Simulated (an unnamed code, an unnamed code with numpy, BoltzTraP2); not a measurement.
**Strain and the band edges of B2SbAs (invented, CuAu-ordered zincblende type)**

What does a small strain do to the gap and valleys of B2SbAs (invented, CuAu-ordered zincblende type)? The cell was relaxed beforehand at this level; its volume lies 0.7 % over that of the starting entry.

Main program and level: unnamed code; DFT PBEsol, scalar-relativistic, plane waves, PAW.

Report form: the programs' logs are mostly left out.

## (1) Set-up

The structure is tetragonal, space group P-4m2 (No. 115). Conventional cell: a = 3.530 Å, b = 3.530 Å, c = 5.015 Å, α = 90.00°, β = 90.00°, γ = 90.00°. As has 4 B at 2.11 Å nearest. Nearest to Sb lie 4 B at 2.23 Å. Nearest to B lie 2 As at 2.11 Å and 2 Sb at 2.23 Å. Farther neighbours are not listed.

## (2) Tight relaxation

The runs that follow take small differences, which need a base closer to rest than an ordinary relaxation gives.

File input.yaml:

```yaml
crystal:
  lattice:
    - [3.5297223985, 0.0, 0.0]
    - [0.0, 3.5297223985, 0.0]
    - [0.0, 0.0, 5.0149804138]
  atoms:
    - { symbol: As, position: [0.0, 0.0, 0.0] }
    - { symbol: Sb, position: [0.5, 0.5, 0.5] }
    - { symbol: B, position: [0.0, 0.5, 0.2294977996] }
    - { symbol: B, position: [0.5, 0.0, 0.7705022004] }
kpoints:
  mp_grid: { grid: [8, 8, 6] }
hamiltonian:
  xc: pbesol
scf:
  occupations: { method: fixed }
output:
  forces: true
  stress: true
  eigenvalues: true
  write_density: true
  write_potential: true
  elf: true
  volumetric_format: npy
relax:
  adjacent_minimum: "off"
  f_tol: 0.001
  max_steps: 60
  cell: { stress_tol: 0.01 }
```

Started as:

```bash
> dft run input.yaml --threads 2 --pin off --max-ram 5120MiB --backend cpu --events-out ev --progress --plain --runs-dir out
```

It took 18 s on 2 threads of Intel Xeon Platinum 8259CL at 2.50GHz (Skylake/Cascade Lake), shared host; peak memory 0.49 GiB; 36 s of CPU time.

Little changed from the start: no atom moved by 0.005 Å and no cell edge by 0.1 %.

Numbers from this step:

* free energy: -11525.5622 eV
* pressure: -0.003015 GPa
* energy per atom: -2881.3906 eV
* volume per atom: 15.62 Å³
* VBM k: 0, 0, 0
* CBM k: 0, 0, 0.1667
* gap on the ground-state mesh: 0.7349 eV
* direct gap on the ground-state mesh: 0.8170 eV

## (3) Curvature at the band edges

Central differences along 13 directions give the curvature at each extremum. Two step lengths are used, which the caption names.

File input.yaml:

```yaml
crystal:
  lattice:
    - [3.5296637752, 0.0, 0.0]
    - [0.0, 3.5296637752, 0.0]
    - [0.0, 0.0, 5.0149093795]
  atoms:
    - { symbol: As, position: [0.0, 0.0, 0.0] }
    - { symbol: Sb, position: [0.5, 0.5, 0.5] }
    - { symbol: B, position: [0.0, 0.5, 0.229473678] }
    - { symbol: B, position: [0.5, 0.0, 0.770526322] }
kpoints:
  mp_grid: { grid: [8, 8, 6] }
hamiltonian:
  xc: pbesol
scf:
  occupations: { method: gaussian, width: 0.01 }
  n_extra_bands: 10
output:
  eigenvalues: true
  eigenstates:
    kpoints:
      - [0.0, 0.0, 0.188525514]
      - [0.004494107, 0.0, 0.188525514]
      - [0.0, 0.004494107, 0.188525514]
      - [0.0, 0.0, 0.194910695]
      - [0.003177814, 0.003177814, 0.188525514]
      - [0.003177814, -0.003177814, 0.188525514]
      - [0.003177814, 0.0, 0.193040519]
      - [0.003177814, 0.0, 0.184010509]
      [... 204 more points cut here ...]
checkpoint:
  read: start.run
  write: ck
  compress: false
  write_wavefunctions: false
  write_every: 100000
```

Wall time 14 s (2 threads); peak memory 0.49 GiB.

Numbers from this step:

```yaml
gap: 0.7328 eV
least_direct_gap_at_the_extrema: 0.817 eV
```

Principal masses from central differences at 0.008 and 0.03 1/Å; none where several bands meet, where no mass tensor could be fitted or where the gap at the point is too small for a parabola. Band extrema:

```tsv
band	point	k1	k2	k3	valleys in the zone	degeneracy	E - E_VBM (eV)	direct gap there (eV)	m1 (m_e)	m2 (m_e)	m3 (m_e)	DOS mass of one valley (m_e)	conductivity mass (m_e)	non-parabolicity (1/eV)
conduction	Γ-Z 0.38	0	0	0.1885	2	1	0.7328	1.432	0.219	0.219	1.41	0.407	0.305	-
conduction	Γ-M 0.82	0.4082	0.4082	0	4	1	0.7481	4.378	0.215	0.222	1.19	0.384	0.3	-
conduction	R	0	-0.5	-0.5	2	1	1.419	2.567	0.161	0.252	0.401	0.253	0.236	-
valence	Γ	0	0	0	1	2	0	0.817	-	-	-	-	-	-
```

The refined gap is 0.733 eV, within a few meV of the value on the ground-state mesh. Spin–orbit coupling is left out, and with these heavy atoms it can move the edges and change the masses.

## (4) Strained cell: uniform, +0.5 %

Uniform scaling of the cell gives the volume potentials and the stiffness against it.

The cell differs from the one that the last finished run ended in (a 3.530 → 3.547 Å, b 3.530 → 3.547 Å, c 5.015 → 5.040 Å).

File input.yaml:

```yaml
crystal:
  lattice:
    - [3.5473120941, 0.0, 0.0]
    - [0.0, 3.5473120941, 0.0]
    - [0.0, 0.0, 5.0399839264]
  atoms:
    - { symbol: As, position: [0.0, 0.0, 0.0] }
    - { symbol: Sb, position: [0.5, 0.5, 0.5] }
    - { symbol: B, position: [0.0, 0.5, 0.229473678] }
    - { symbol: B, position: [0.5, 0.0, 0.770526322] }
kpoints:
  mp_grid: { grid: [6, 6, 4] }
hamiltonian:
  xc: pbesol
scf:
  occupations: { method: gaussian, width: 0.01 }
  n_extra_bands: 8
output:
  forces: true
  stress: true
  eigenvalues: true
  eigenstates:
    kpoints:
      - [0.0, 0.0, -0.188525514]
      - [-0.408248853, -0.408248853, 0.0]
      - [-0.408248853, 0.408248853, 0.0]
      - [0.0, 0.5, 0.5]
      - [0.5, 0.0, 0.5]
      - [0.0, 0.0, 0.0]
  write_potential: true
  volumetric_format: npy
relax:
  adjacent_minimum: "off"
  f_tol: 0.002
  max_steps: 30
```

The job ended after 6.7 s (2 threads; peak memory 0.46 GiB; 13 s of CPU time).

Hardly anything moved in the relaxation; the energy changed by under 0.2 meV an atom.

A gap read on the k-mesh alone can miss the band edges.

From the run's Fermi level; bands 1 to 18 are filled. Levels at the listed points:

```tsv
k1	k2	k3	band 16 (eV)	band 17 (eV)	band 18 (eV)	band 19 (eV)	band 20 (eV)	band 21 (eV)
0	0	-0.1885	-1.443	-1.068	-1.068	0.3645	1.042	2.354
-0.4082	-0.4082	0	-4.681	-4.155	-3.958	0.3821	1.283	1.295
-0.4082	0.4082	0	-4.681	-4.155	-3.958	0.3821	1.283	1.295
0	0.5	0.5	-2.32	-2.117	-1.517	0.9684	2.147	3.446
0.5	0	0.5	-2.32	-2.117	-1.517	0.9684	2.147	3.446
0	0	0	-0.5305	-0.3808	-0.3808	0.4495	0.6246	2.593
```

The pressure is -1.74 GPa.

## (5) Strained cell: uniform, -0.5 %

The same strain reversed: the difference of the two runs gives the linear term.

The cell differs from the one that the last finished run ended in (a 3.547 → 3.512 Å, b 3.547 → 3.512 Å, c 5.040 → 4.990 Å).

Edit input.yaml of step 4 so:

```diff
@@ -2,5 +2,5 @@
   lattice:
-    - [3.5473120941, 0.0, 0.0]
-    - [0.0, 3.5473120941, 0.0]
-    - [0.0, 0.0, 5.0399839264]
+    - [3.5120154564, 0.0, 0.0]
+    - [0.0, 3.5120154564, 0.0]
+    - [0.0, 0.0, 4.9898348326]
   atoms:
```

Run time: 9.6 s. Hardware: 2 threads; peak memory 0.46 GiB; 18 s of CPU time.

Hardly anything moved in the relaxation; the energy changed by under 0.2 meV an atom.

From the run's Fermi level; bands 1 to 18 are filled. Levels at the listed points:

```tsv
k1	k2	k3	band 16 (eV)	band 17 (eV)	band 18 (eV)	band 19 (eV)	band 20 (eV)	band 21 (eV)
0	0	-0.1885	-1.41	-1.079	-1.079	0.3502	1.036	2.397
-0.4082	-0.4082	0	-4.806	-4.259	-4.051	0.3633	1.276	1.288
-0.4082	0.4082	0	-4.806	-4.259	-4.051	0.3633	1.276	1.288
0	0.5	0.5	-2.363	-2.15	-1.529	1.122	2.327	3.469
0.5	0	0.5	-2.363	-2.15	-1.529	1.122	2.327	3.469
0	0	0	-0.5276	-0.3668	-0.3668	0.4335	0.6309	2.651
```

The pressure is 1.86 GPa.

## (6) Strained cell: along x, +0.5 %

A stretch along x gives the potentials and stresses for that axis.

The cell differs from the one that the last finished run ended in (a 3.512 → 3.547 Å, b 3.512 → 3.530 Å, c 4.990 → 5.015 Å).

Edit input.yaml of step 5 so:

```diff
@@ -2,5 +2,5 @@
   lattice:
-    - [3.5120154564, 0.0, 0.0]
-    - [0.0, 3.5120154564, 0.0]
-    - [0.0, 0.0, 4.9898348326]
+    - [3.5473120941, 0.0, 0.0]
+    - [0.0, 3.5296637752, 0.0]
+    - [0.0, 0.0, 5.0149093795]
   atoms:
```

It took 13 s on 2 threads; peak memory 0.48 GiB; 25 s of CPU time.

No atom moved by 0.005 Å in the relaxation.

From the run's Fermi level; bands 1 to 18 are filled. Levels at the listed points:

```tsv
k1	k2	k3	band 16 (eV)	band 17 (eV)	band 18 (eV)	band 19 (eV)	band 20 (eV)	band 21 (eV)
0	0	-0.1885	-1.415	-1.104	-1.048	0.342	1.032	2.359
-0.4082	-0.4082	0	-4.71	-4.176	-3.981	0.3893	1.291	1.305
-0.4082	0.4082	0	-4.71	-4.176	-3.981	0.3893	1.291	1.305
0	0.5	0.5	-2.326	-2.12	-1.558	0.9851	2.193	3.47
0.5	0	0.5	-2.307	-2.102	-1.505	1.053	2.24	3.472
0	0	0	-0.5123	-0.4015	-0.3588	0.4198	0.6241	2.584
```

## (7) Strained cell: along x, -0.5 %

The cell differs from the one that the last finished run ended in (a 3.547 → 3.512 Å).

Edit input.yaml of step 6 so:

```diff
@@ -2,3 +2,3 @@
   lattice:
-    - [3.5473120941, 0.0, 0.0]
+    - [3.5120154564, 0.0, 0.0]
     - [0.0, 3.5296637752, 0.0]
```

Wall time 13 s (2 threads); peak memory 0.46 GiB.

No atom moved by 0.005 Å in the relaxation.

From the run's Fermi level; bands 1 to 18 are filled. Levels at the listed points:

```tsv
k1	k2	k3	band 16 (eV)	band 17 (eV)	band 18 (eV)	band 19 (eV)	band 20 (eV)	band 21 (eV)
0	0	-0.1885	-1.459	-1.12	-1.062	0.3472	1.031	2.369
-0.4082	-0.4082	0	-4.796	-4.257	-4.048	0.336	1.247	1.259
-0.4082	0.4082	0	-4.796	-4.257	-4.048	0.336	1.247	1.259
0	0.5	0.5	-2.377	-2.168	-1.506	1.083	2.257	3.426
0.5	0	0.5	-2.395	-2.186	-1.561	1.016	2.212	3.421
0	0	0	-0.5668	-0.4099	-0.3648	0.4197	0.6362	2.567
```

## (8) Strained cell: along z, +0.5 %

A stretch along z gives the potentials and stresses for that axis.

The cell differs from the one that the last finished run ended in (a 3.512 → 3.530 Å, c 5.015 → 5.040 Å).

Edit input.yaml of step 7 so:

```diff
@@ -2,5 +2,5 @@
   lattice:
-    - [3.5120154564, 0.0, 0.0]
+    - [3.5296637752, 0.0, 0.0]
     - [0.0, 3.5296637752, 0.0]
-    - [0.0, 0.0, 5.0149093795]
+    - [0.0, 0.0, 5.0399839264]
   atoms:
```

Elapsed: 5 s, on 2 threads; peak memory 0.47 GiB.

From the run's Fermi level; bands 1 to 18 are filled. Levels at the listed points:

```tsv
k1	k2	k3	band 16 (eV)	band 17 (eV)	band 18 (eV)	band 19 (eV)	band 20 (eV)	band 21 (eV)
0	0	-0.1885	-1.486	-1.082	-1.082	0.3703	1.041	2.365
-0.4082	-0.4082	0	-4.766	-4.235	-4.024	0.3298	1.24	1.249
-0.4082	0.4082	0	-4.766	-4.235	-4.024	0.3298	1.24	1.249
0	0.5	0.5	-2.389	-2.182	-1.518	0.9978	2.164	3.4
0.5	0	0.5	-2.389	-2.182	-1.518	0.9978	2.164	3.4
0	0	0	-0.5847	-0.3873	-0.3873	0.4497	0.6373	2.576
```

## (9) Strained cell: along z, -0.5 %

The opposite sign, so that central differences cancel the even orders.

The cell differs from the one that the last finished run ended in (c 5.040 → 4.990 Å).

Edit input.yaml of step 8 so:

```diff
@@ -4,3 +4,3 @@
     - [0.0, 3.5296637752, 0.0]
-    - [0.0, 0.0, 5.0399839264]
+    - [0.0, 0.0, 4.9898348326]
   atoms:
```

The job ended after 6.3 s (2 threads; peak memory 0.46 GiB; 12 s of CPU time).

From the run's Fermi level; bands 1 to 18 are filled. Levels at the listed points:

```tsv
k1	k2	k3	band 16 (eV)	band 17 (eV)	band 18 (eV)	band 19 (eV)	band 20 (eV)	band 21 (eV)
0	0	-0.1885	-1.367	-1.064	-1.064	0.3443	1.036	2.386
-0.4082	-0.4082	0	-4.719	-4.178	-3.983	0.4164	1.319	1.333
-0.4082	0.4082	0	-4.719	-4.178	-3.983	0.4164	1.319	1.333
0	0.5	0.5	-2.293	-2.085	-1.527	1.089	2.306	3.517
0.5	0	0.5	-2.293	-2.085	-1.527	1.089	2.306	3.517
0	0	0	-0.4737	-0.36	-0.36	0.4334	0.6182	2.668
```

## (10) Deformation potentials

Levels of different cells share no zero. Differences between bands need none; single edges are taken against the potential at the nuclei and a deep semicore band.

This step: DFT PBEsol, scalar-relativistic, plane waves, PAW (unnamed code with numpy post-processing).

This step gave:

* modulus for uniform scaling (Voigt): 119.8 GPa
* conduction volume potential: -0.531 eV, from the deepest semicore band
* valence volume potential: -1.478 eV, from the deepest semicore band
* longitudinal constants: 268.4, 268.4, 231 GPa, along x, y and z of the run's Cartesian frame, ions relaxed
* effective acoustic potentials: 5.62, 3.87 eV, electrons and holes, as the scattering model takes them: the volume part, with a shear part where a uniaxial potential or b and d were obtained; below cubic symmetry the r.m.s. over the strain directions that were run, each counted once
* bulk modulus: 119.8 GPa
* volume deformation potential of the gap: 0.947 eV, dE_gap/dlnV
* pressure coefficient of the gap: -7.4 meV/GPa

Central differences at +-0.005; hydro per unit volume strain; mean over a degenerate set; potential at the nuclei: smooth potential under a Gaussian of 0.2 Å, mean over atoms; neither reference gives absolute potentials. Deformation, by row:

```tsv
strain	band	point	kx (Å⁻¹)	ky (Å⁻¹)	kz (Å⁻¹)	dE/d(strain), from the electrostatic potential at the nuclei (eV)	the same from the deepest semicore band (eV)	lowest branch less the mean (eV)	highest branch less the mean (eV)
hydro	conduction	Γ-Z 0.38	0	0	-0.236	1.558	-0.531	-	-
hydro	conduction	Γ-M 0.82	-0.727	-0.727	0	1.706	-0.382	-	-
hydro	conduction	R	0	-0.89	-0.626	-4.039	-6.127	-	-
hydro	valence	Γ	0	0	0	0.611	-1.478	0	0
xx	conduction	Γ-Z 0.38	0	0	-0.236	-2.192	-4.16	-	-
xx	conduction	Γ-M 0.82	-0.727	-0.727	0	3.654	1.687	-	-
xx	conduction	R	0	-0.89	-0.626	-11.47	-13.44	-	-
xx	conduction	R	-0.89	0	-0.626	2.04	0.073	-	-
xx	valence	Γ	0	0	0	-0.954	-2.922	-4.394	4.394
zz	conduction	Γ-Z 0.38	0	0	-0.236	9.094	6.768	-	-
zz	conduction	Γ-M 0.82	-0.727	-0.727	0	-2.175	-4.501	-	-
zz	conduction	R	0	-0.89	-0.626	-2.657	-4.983	-	-
zz	valence	Γ	0	0	0	3.758	1.432	0	0
```

One per cent more volume, by uniform scaling, moves the gap of 0.73 eV by +9 meV.

## (11) Outcome

| Quantity | Value |
| --- | --- |
| modulus for uniform scaling (Voigt) | 119.8 GPa |
| conduction volume potential | -0.531 eV, from the deepest semicore band |
| valence volume potential | -1.478 eV, from the deepest semicore band |
| longitudinal constants | 268.4, 268.4, 231 GPa, along x, y and z of the run's Cartesian frame, ions relaxed |
| effective acoustic potentials | 5.62, 3.87 eV, electrons and holes, as the scattering model takes them: the volume part, with a shear part where a uniaxial potential or b and d were obtained; below cubic symmetry the r.m.s. over the strain directions that were run, each counted once |
| bulk modulus | 119.8 GPa |
| volume deformation potential of the gap | 0.947 eV, dE_gap/dlnV |
| pressure coefficient of the gap | -7.4 meV/GPa |

**Reading.** The gap changes by 0.95 eV per unit of uniform volume strain, and by -7 meV per GPa of hydrostatic pressure. Uniform shrinking of the cell narrows the gap. Differences between bands need no reference. Shifts of a single edge depend on the reference, and neither one used here is absolute. Spin–orbit coupling is left out, which can shift and split bands of the heavier elements. The structure was built on a prototype and is not known to exist; its stability against other structures was not tested. Below cubic symmetry pressure strains the axes unequally, so the pressure coefficient is built from the potentials along the axes and differs from −a/B.

[Launcher and loader lines and one remark on files are left out of these logs.]

[Logs are printed without paths, hosts, clocks, repeated set-up lines and the standing remarks that a program may print on its own settings, such as how far it seeks lower states.]

[Hosts, paths, dates, database ids (printed as entryN), source tags and the programs' standing remarks are cut or masked in the printed files.]
